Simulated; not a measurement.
# Stack of Sc2CS2 MXene under Zr2N(OH)2 MXene, unshifted in a perpendicular field, part 3 of 4

What dipole does a perpendicular field induce in the stack of Sc2CS2 MXene under Zr2N(OH)2 MXene, unshifted? A positive field points along +c.

Plane-wave DFT, PBE-D4, built-in PAW.

So far. Step 8 (Atoms held, field 0.35 V/Å): The dipole is 0.577 e·Å, 0.334 e·Å from its value without field.

## 9. Response, atoms held

This step: plane-wave DFT, PBE-D4, built-in PAW; response to a field along the normal, atoms held.

The dipoles give the slope, and the difference of two potentials shows where the field is screened.

Numbers from this step:

* equivalent conductor thickness p/(ε₀AE): 18.13 Å
* distance between the outer atoms: 14.16 Å

The dipole of the cell by applied field:

| applied field (V/Å) | dipole of the cell (e·Å) |
| --- | --- |
| -0.200 | 0.0478 |
| -0.100 | 0.146 |
| 0.000 | 0.243 |
| 0.100 | 0.340 |
| 0.200 | 0.435 |
| 0.350 | 0.577 |

Local field over the applied field, running mean. From the potentials at -0.1 and 0.1 V/Å; running mean over 2.5 Å. Local field over applied field against z:

z (Å), local field over applied field and a bar from the least value:
```
        5       1.00 ##############################
        6       0.98 #############################
        7       0.84 ##########################
        8       0.51 #################
        9       0.16 ########
       10       0.01 ####
       11       0.00 ####
       12       0.01 ####
       13       0.00 ####
       14       0.00 ####
       15       0.00 ####
       16       0.00 ####
       17       0.00 ####
       18       0.00 ####
       19       0.00 ####
       20      -0.02 ###
       21      -0.06 ##
       22      -0.12 #
       23      -0.15 
       24      -0.01 ####
       25       0.31 ############
       26       0.64 #####################
       27       0.85 ##########################
```

Electrons, planar mean, per unit field. Table of induced electron density by z:

| z (Å) | induced electron density (e/Å³ per V/Å) |
| --- | --- |
| 4.5 | 2.0e-6 |
| 5.0 | 7.6e-6 |
| 5.5 | 2.7e-5 |
| 6.0 | 9.4e-5 |
| 6.5 | 3.0e-4 |
| 7.0 | 8.7e-4 |
| 7.5 | 0.00219 |
| 8.0 | 0.00371 |
| 8.5 | 0.00252 |
| 9.0 | 0.00101 |
| 9.5 | 9.2e-4 |
| 10.0 | -4.1e-4 |
| 10.5 | -5.3e-4 |
| 11.0 | 1.3e-4 |
| 11.5 | 3.7e-4 |
| 12.0 | -4.0e-4 |
| 12.5 | 1.7e-4 |
| 13.0 | 1.5e-4 |
| 13.5 | -1.9e-5 |
| 14.0 | -4.9e-5 |
| 14.5 | 1.5e-5 |
| 15.0 | -5.6e-5 |
| 15.5 | 3.3e-5 |
| 16.0 | 4.5e-5 |
| 16.5 | 7.5e-6 |
| 17.0 | 4.3e-7 |
| 17.5 | -4.0e-5 |
| 18.0 | 3.2e-5 |
| 18.5 | -3.4e-5 |
| 19.0 | -1.2e-4 |
| 19.5 | 5.4e-5 |
| 20.0 | 1.5e-4 |
| 20.5 | 2.8e-4 |
| 21.0 | 7.6e-4 |
| 21.5 | -1.5e-4 |
| 22.0 | 7.0e-4 |
| 22.5 | -7.1e-5 |
| 23.0 | 7.7e-4 |
| 23.5 | -5.5e-4 |
| 24.0 | -0.00191 |
| 24.5 | -0.00238 |
| 25.0 | -0.00238 |
| 25.5 | -0.00205 |
| 26.0 | -0.00156 |
| 26.5 | -0.00106 |
| 27.0 | -6.8e-4 |
| 27.5 | -4.2e-4 |

By hand: between -0.1 and 0.1 V/Å the dipole changes by 0.1935 e·Å, a slope of 0.9675 e·Å²/V. A perfect conductor of thickness t has p = ε₀AEt, so t = 180.95 × 0.9675 / 9.658 = 18.13 Å (e/ε₀ = 180.95 V·Å, A in Å²).

The induced dipole is that of a conductor 18.13 Å thick.

## 10. Field on, atoms free, field 0.1 V/Å

This step: plane-wave DFT, PBE-D4, built-in PAW.

Now the atoms may follow the field. A weak field makes forces of meV/Å to tens of meV/Å, so the force tolerance is set well below the usual one.

The input, input.yaml:

```yaml
crystal:
  lattice:
    - [3.3395274664, 0.0, 0.0]
    - [-1.6697637332, 2.8921156226, 0.0]
    - [0.0, 0.0, 32.157276459]
  atoms:
    - { symbol: S, position: [0.3333333333, 0.6666666667, 0.2798744481] }
    - { symbol: Sc, position: [0.6666666667, 0.3333333333, 0.3305625007] }
    - { symbol: C, position: [0.0, 0.0, 0.3725551945] }
    - { symbol: Sc, position: [0.3333333333, 0.6666666667, 0.413297629] }
    - { symbol: S, position: [0.6666666667, 0.3333333333, 0.4642060281] }
    - { symbol: H, position: [0.3333333333, 0.6666666667, 0.5087719954] }
    - { symbol: O, position: [0.3333333333, 0.6666666667, 0.5400450543] }
    - { symbol: Zr, position: [0.6666666667, 0.3333333333, 0.574984852] }
    - { symbol: "N", position: [0.0, 0.0, 0.6123331982] }
    - { symbol: Zr, position: [0.3333333333, 0.6666666667, 0.6489434358] }
    - { symbol: O, position: [0.6666666667, 0.3333333333, 0.689840445] }
    - { symbol: H, position: [0.6666666667, 0.3333333333, 0.7201255519] }
kpoints:
  mp_grid: { grid: [12, 12, 1] }
hamiltonian:
  xc: pbe
  dispersion: d4
scf:
  occupations: { method: fermi_dirac, width: 0.05 }
  convergence: { dr2_threshold: 1.0e-10 }
efield:
  axis: 3
  dipole_correction: true
  ramp_position: 0.9381
  ramp_width: 0.1008
  amplitude: 0.1
relax:
  f_tol: 0.001
  max_steps: 60
output:
  write_potential: true
  write_density: true
  volumetric_format: npy
```

On the command line:

```bash
$ dft run input.yaml --threads 4 --pin off --max-ram 12288MiB --backend cpu --events-out ev --progress --plain --runs-dir out
```

Numbers of over 12 decimals in the logs are rounded to 6 here.

The log of the run:

```text
[...]
Crystal: 12 atoms, lattice volume = 310.585 Å³
Basis set: ecut = 420 eV, 6155 PW (Γ), exchange–correlation on 48×48×432 points (8 copies of the dense FFT grid, shifted against one another)
Bands: 53, of which v1, the nominal top of the filled ones, is band 41 counted from 1 (40 counted from 0)
Symmetry: 6 space group operations
[...]
k-points: 19 of 144 (time reversal used)
[...]
SCF iter   1: F=—  HF=-16269.494974 eV  |F-HF|=—  |Δ(HF+E_count)|=         —  Δρ=8.96e-2  dr2=1.18e2  ethr=3.10e-3  p=0.083 e·Å  D=4.86e-2 V/Å  ΔV_dip=-1.56 eV  dr2_dipole=4.24e1  V_vac-E_F(+/−)=8.98/7.73 eV  ⟨swp⟩=7.1  Hψ=4590  notcnv=0  defer=10
[...]
SCF iter  27: F=-16258.389028 eV  HF=-16258.389028 eV  |F-HF|=3.82e-11  |Δ(HF+E_count)|=  7.46e-11  Δρ=4.17e-8  dr2=1.35e-11  ethr=1.00e-12  p=0.341 e·Å  D=1.98e-1 V/Å  ΔV_dip=-6.38 eV  dr2_dipole=4.78e-12  V_vac-E_F(+/−)=2.63/6.19 eV  ⟨swp⟩=6.7  Hψ=5466  notcnv=0
SCF 1 converged in 27 iterations: F = -16258.389028 eV  dr2 = 1.35e-11
[...]
relax step   1: F+E_penalty+E_count = -16258.38902756 eV  Δ(F+E_penalty+E_count) = +0.000e0 eV  max|allowed force component| = 2.526e-2 eV/Å  Δτ_max = 0.0000 Å  (27 SCF iters, accepted)
[...]
SCF iter  10: F=-16258.389037 eV  HF=-16258.389037 eV  |F-HF|=3.27e-11  |Δ(HF+E_count)|=  2.38e-10  Δρ=6.18e-8  dr2=4.40e-11  ethr=1.00e-12  p=0.341 e·Å  D=1.99e-1 V/Å  ΔV_dip=-6.39 eV  dr2_dipole=7.66e-12  V_vac-E_F(+/−)=2.62/6.19 eV  ⟨swp⟩=7.6  Hψ=4949  notcnv=0
SCF 2 converged in 10 iterations: F = -16258.389037 eV  dr2 = 4.40e-11
relax step   2: F+E_penalty+E_count = -16258.38903742 eV  Δ(F+E_penalty+E_count) = -9.859e-6 eV  max|allowed force component| = 1.016e-2 eV/Å  Δτ_max = 0.0016 Å  (10 SCF iters, accepted)
SCF iter   1: F=—  HF=-16258.389086 eV  |F-HF|=—  |Δ(HF+E_count)|=         —  Δρ=4.03e-5  dr2=4.89e-5  ethr=1.97e-7  p=0.341 e·Å  D=1.99e-1 V/Å  ΔV_dip=-6.39 eV  dr2_dipole=1.77e-5  V_vac-E_F(+/−)=2.62/6.19 eV  ⟨swp⟩=3.5  Hψ=1682  notcnv=0  defer=71
[...]
SCF iter   8: F=-16258.389041 eV  HF=-16258.389041 eV  |F-HF|=0.00e0  |Δ(HF+E_count)|=  2.35e-10  Δρ=7.41e-8  dr2=4.98e-11  ethr=1.00e-12  p=0.341 e·Å  D=1.99e-1 V/Å  ΔV_dip=-6.39 eV  dr2_dipole=1.27e-12  V_vac-E_F(+/−)=2.62/6.19 eV  ⟨swp⟩=7.7  Hψ=5193  notcnv=0
SCF 3 converged in 8 iterations: F = -16258.389041 eV  dr2 = 4.98e-11
relax step   3: F+E_penalty+E_count = -16258.38904148 eV  Δ(F+E_penalty+E_count) = -4.057e-6 eV  max|allowed force component| = 1.025e-3 eV/Å  Δτ_max = 0.0004 Å  (8 SCF iters, accepted)
SCF iter   1: F=—  HF=-16258.389090 eV  |F-HF|=—  |Δ(HF+E_count)|=         —  Δρ=1.64e-5  dr2=4.25e-6  ethr=1.66e-7  p=0.341 e·Å  D=1.99e-1 V/Å  ΔV_dip=-6.39 eV  dr2_dipole=1.44e-6  V_vac-E_F(+/−)=2.62/6.19 eV  ⟨swp⟩=1.4  Hψ=1358  notcnv=0  defer=71
[...]
SCF iter   6: F=-16258.389042 eV  HF=-16258.389042 eV  |F-HF|=5.64e-11  |Δ(HF+E_count)|=  2.27e-10  Δρ=6.80e-8  dr2=9.24e-11  ethr=1.00e-12  p=0.341 e·Å  D=1.99e-1 V/Å  ΔV_dip=-6.39 eV  dr2_dipole=4.98e-11  V_vac-E_F(+/−)=2.62/6.19 eV  ⟨swp⟩=7.2  Hψ=5164  notcnv=0
SCF 4 converged in 6 iterations: F = -16258.389042 eV  dr2 = 9.24e-11
relax step   4: F+E_penalty+E_count = -16258.38904163 eV  Δ(F+E_penalty+E_count) = -1.581e-7 eV  max|allowed force component| = 7.457e-4 eV/Å  Δτ_max = 0.0002 Å  (6 SCF iters, accepted)
[...]
the band table was solved once a step of the walk had ended and its energy, with any forces and stress, was formed, with the checks that follow a solve (5958 applications of the Hamiltonian). They found nothing against the state; the energy, forces and stress were not computed again (output.eigenvalues in the input reference)
[...]
SCF converged after 6 iterations
Free energy (F): -16258.389042 eV
[...]
Internal energy: -16258.345038 eV  (E = F + TS)
E sigma→0 (E₀):  -16258.367040 eV
Entropy (-TS):   -0.044004 eV (-3.667 meV/atom)
Fermi energy:    3.000092 eV
Dipole field:    D = 0.198640 V/Å  (p = 0.340946 e·Å, saw-weighted, corrected)
Work function:   not extracted (applied field tilts the vacuum); planar V_es + V_field profile in the machine report
[...]
--- Forces (eV/Å), atoms counted from 1 ---
  atom   1  S      0.00000000     0.00000000    -0.00030907
  atom   2  Sc    -0.00000000    -0.00000000     0.00039407
  atom   3  C      0.00000000     0.00000000    -0.00015550
  atom   4  Sc     0.00000000     0.00000000    -0.00007936
  atom   5  S     -0.00000000    -0.00000000     0.00043848
  atom   6  H      0.00000000     0.00000000     0.00007144
  atom   7  O      0.00000000     0.00000000    -0.00074636
  atom   8  Zr     0.00000000     0.00000000     0.00013138
  atom   9  N     -0.00000000    -0.00000000     0.00035908
  atom  10  Zr     0.00000000     0.00000000    -0.00033352
  atom  11  O     -0.00000000    -0.00000000    -0.00004213
  atom  12  H     -0.00000000    -0.00000000     0.00026393
  max |Σ_I F_I| component: 7.55e-6 eV/Å
--- Band table (eV; the first three rows and the last of 19) ---
  k-point 0: bands = [... 37 lower, 2.8012, 2.9359, 3.1735, 3.1735, 3.3821, 4.3691, 4.4034, 4.4034, ... 8 higher]
  k-point 1: bands = [... 37 lower, 2.8729, 2.9392, 3.1247, 3.1895, 3.4380, 3.8521, 4.1913, 4.6163, ... 8 higher]
  k-point 2: bands = [... 37 lower, 2.7573, 2.9663, 3.1366, 3.2561, 3.2979, 3.5798, 3.8021, 4.9228, ... 8 higher]
  k-point 18: bands = [... 37 lower, 1.6490, 1.9250, 2.3377, 3.1546, 3.4089, 3.5189, 5.7129, 5.8463, ... 8 higher]
--- Relaxed structure (4 steps of the walk, 4 accepted, 0 SCFs on fresh bases) ---
  F+E_penalty+E_count = -16258.38904163 eV   max|allowed force component| = 7.457e-4 eV/Å
  atoms:
    - { symbol: S, position: [0.333333, 0.666667, 0.279843] }
    - { symbol: Sc, position: [0.666667, 0.333333, 0.330551] }
    - { symbol: C, position: [0, 0, 0.372539] }
    - { symbol: Sc, position: [0.333333, 0.666667, 0.413283] }
    - { symbol: S, position: [0.666667, 0.333333, 0.464201] }
    - { symbol: H, position: [0.333333, 0.666667, 0.508777] }
    - { symbol: O, position: [0.333333, 0.666667, 0.540050] }
    - { symbol: Zr, position: [0.666667, 0.333333, 0.574989] }
    - { symbol: N, position: [0, 0, 0.612336] }
    - { symbol: Zr, position: [0.333333, 0.666667, 0.648936] }
    - { symbol: O, position: [0.666667, 0.333333, 0.689880] }
    - { symbol: H, position: [0.666667, 0.333333, 0.720155] }
```

Run time: 50 s. Hardware: 4 threads of Arm Neoverse V1, shared host; peak memory 0.84 GiB.

No atom moved by 0.005 Å in the relaxation.

Numbers from this step:

| Item | Value |
| --- | --- |
| energy at zero smearing | -16258.3670 eV |
| dipole along the normal | 0.3409 e·Å |

The relaxation took 4 steps and lowered the energy by 1.4e-5 eV; the largest force on the free atoms ends at 7.5e-4 eV/Å.

The dipole is 0.341 e·Å, 0.0977 e·Å from its value without field.

## 11. Field on, atoms free, field -0.1 V/Å

The opposite sign, again from the field-free geometry; the difference of the two cancels what relaxes without a field.

input.yaml: that of step 10 with these lines changed.

```diff
@@ -31,3 +31,3 @@
   ramp_width: 0.1008
-  amplitude: 0.1
+  amplitude: -0.1
 relax:
```

The log of the run:

```text
[...]
Crystal: 12 atoms, lattice volume = 310.585 Å³
Basis set: ecut = 420 eV, 6155 PW (Γ), exchange–correlation on 48×48×432 points (8 copies of the dense FFT grid, shifted against one another)
Bands: 53, of which v1, the nominal top of the filled ones, is band 41 counted from 1 (40 counted from 0)
Symmetry: 6 space group operations
[...]
- { symbol: S, position: [0.666667, 0.333333, 0.464192] }
    - { symbol: H, position: [0.333333, 0.666667, 0.508773] }
    - { symbol: O, position: [0.333333, 0.666667, 0.540046] }
    - { symbol: Zr, position: [0.666667, 0.333333, 0.574994] }
    - { symbol: N, position: [0, 0, 0.612345] }
    - { symbol: Zr, position: [0.333333, 0.666667, 0.648964] }
    - { symbol: O, position: [0.666667, 0.333333, 0.689826] }
    - { symbol: H, position: [0.666667, 0.333333, 0.720119] }
[key lines of the parts left out:]
SCF converged after 6 iterations
Free energy (F): -16258.340127 eV
Fermi energy:    2.876837 eV
Dipole field:    D = 0.086056 V/Å  (p = 0.147707 e·Å, saw-weighted, corrected)
```

Run time: 62 s. Hardware: 4 threads; peak memory 0.84 GiB; 4 min of CPU time.

Hardly anything moved in the relaxation; the energy changed by under 0.2 meV an atom.

Numbers from this step:

| Item | Value |
| --- | --- |
| energy at zero smearing | -16258.3181 eV |
| dipole along the normal | 0.1477 e·Å |

The relaxation took 5 steps and lowered the energy by 9.4e-6 eV; the largest force on the free atoms ends at 5.0e-4 eV/Å.

The dipole is 0.148 e·Å, -0.0955 e·Å from its value without field.

## 12. Response, atoms relaxed

This step: plane-wave DFT, PBE-D4, built-in PAW; response to a field along the normal, atoms relaxed.

The same analysis on the two relaxed runs holds the ionic part too; their mesh is coarser, so small differences from the held value can come from that.

This step gave:

```yaml
equivalent_conductor_thickness_p_eps_0ae: 18.10 Å
```

Table of dipole of the cell by applied field:

| applied field (V/Å) | dipole of the cell (e·Å) |
| --- | --- |
| -0.1000 | 0.148 |
| 0.1000 | 0.341 |

Local field over the applied field, running mean. From the potentials at -0.1 and 0.1 V/Å; running mean over 2.5 Å. The local field over applied field by z:

| z (Å) | local field over applied field |
| --- | --- |
| 4.5 | 1.000 |
| 5.0 | 0.998 |
| 5.5 | 0.993 |
| 6.0 | 0.976 |
| 6.5 | 0.928 |
| 7.0 | 0.804 |
| 7.5 | 0.667 |
| 8.0 | 0.518 |
| 8.5 | 0.349 |
| 9.0 | 0.163 |
| 9.5 | 0.0877 |
| 10.0 | 0.0299 |
| 10.5 | -0.0205 |
| 11.0 | -0.0184 |
| 11.5 | 0.00609 |
| 12.0 | 0.0100 |
| 12.5 | 0.0182 |
| 13.0 | 0.0236 |
| 13.5 | -0.00221 |
| 14.0 | 3.9e-4 |
| 14.5 | -0.00475 |
| 15.0 | -0.0119 |
| 15.5 | -0.0136 |
| 16.0 | -0.00579 |
| 16.5 | -0.00542 |
| 17.0 | -3.4e-4 |
| 17.5 | 0.00134 |
| 18.0 | -0.00695 |
| 18.5 | -0.00969 |
| 19.0 | -0.0222 |
| 19.5 | -0.00957 |
| 20.0 | 0.0215 |
| 20.5 | 0.0449 |
| 21.0 | -0.0224 |
| 21.5 | -0.0541 |
| 22.0 | -0.0964 |
| 22.5 | -0.180 |
| 23.0 | -0.215 |
| 23.5 | -0.123 |
| 24.0 | -0.00743 |
| 24.5 | 0.121 |
| 25.0 | 0.304 |
| 25.5 | 0.486 |
| 26.0 | 0.643 |
| 26.5 | 0.767 |
| 27.0 | 0.855 |
| 27.5 | 0.914 |

The induced electron density oscillates, so the rows of the table below give means over windows of 1 Å about each position, cut where the curve ends. Its maxima inside the range that stand out by 2 % of the span (Å: e/Å³ per V/Å): 8.2: 0.00661, 11.5: 0.00143, 12.8: 0.00214, 15.6: 7.1e-4, 17.9: 0.00166, 20.4: 0.00482, 22.5: 0.00910. Its minima: 9.8: -0.00273, 12.1: -3.8e-4, 13.7: -0.00298, 17.0: -6.2e-4, 18.9: -2.2e-4, 21.7: -0.0129, 24.7: -0.00247.

Electrons, planar mean, per unit field. Induced electron density against z; means over each step:

| z (Å) | induced electron density (e/Å³ per V/Å) |
| --- | --- |
| 5 | 1.0e-5 |
| 6 | 1.2e-4 |
| 7 | 0.00115 |
| 8 | 0.00511 |
| 9 | 0.00126 |
| 10 | -0.00197 |
| 11 | 3.0e-4 |
| 12 | 2.1e-4 |
| 13 | 8.3e-4 |
| 14 | -0.00188 |
| 15 | -6.0e-5 |
| 16 | 3.7e-4 |
| 17 | -2.5e-4 |
| 18 | 0.00107 |
| 19 | 2.8e-4 |
| 20 | 0.00242 |
| 21 | -0.00228 |
| 22 | -0.00432 |
| 23 | 0.00420 |
| 24 | -0.00158 |
| 25 | -0.00236 |
| 26 | -0.00158 |
| 27 | -6.9e-4 |

The induced dipole is that of a conductor 18.10 Å thick.

(Part 3 of 4 ends here.)

[Logs are printed without paths, hosts, clocks, repeated set-up lines and the standing remarks that a program may print on its own settings, such as how far it seeks lower states.]

[Hosts, paths, dates, database ids (printed as entryN), source tags and the programs' standing remarks are cut or masked in the printed files.]

[Maps of the electrostatic potential energy from the program leave out the sawtooth potential of an applied field or a dipole correction, so their vacuum need not be flat; planar profiles and work functions include it.]
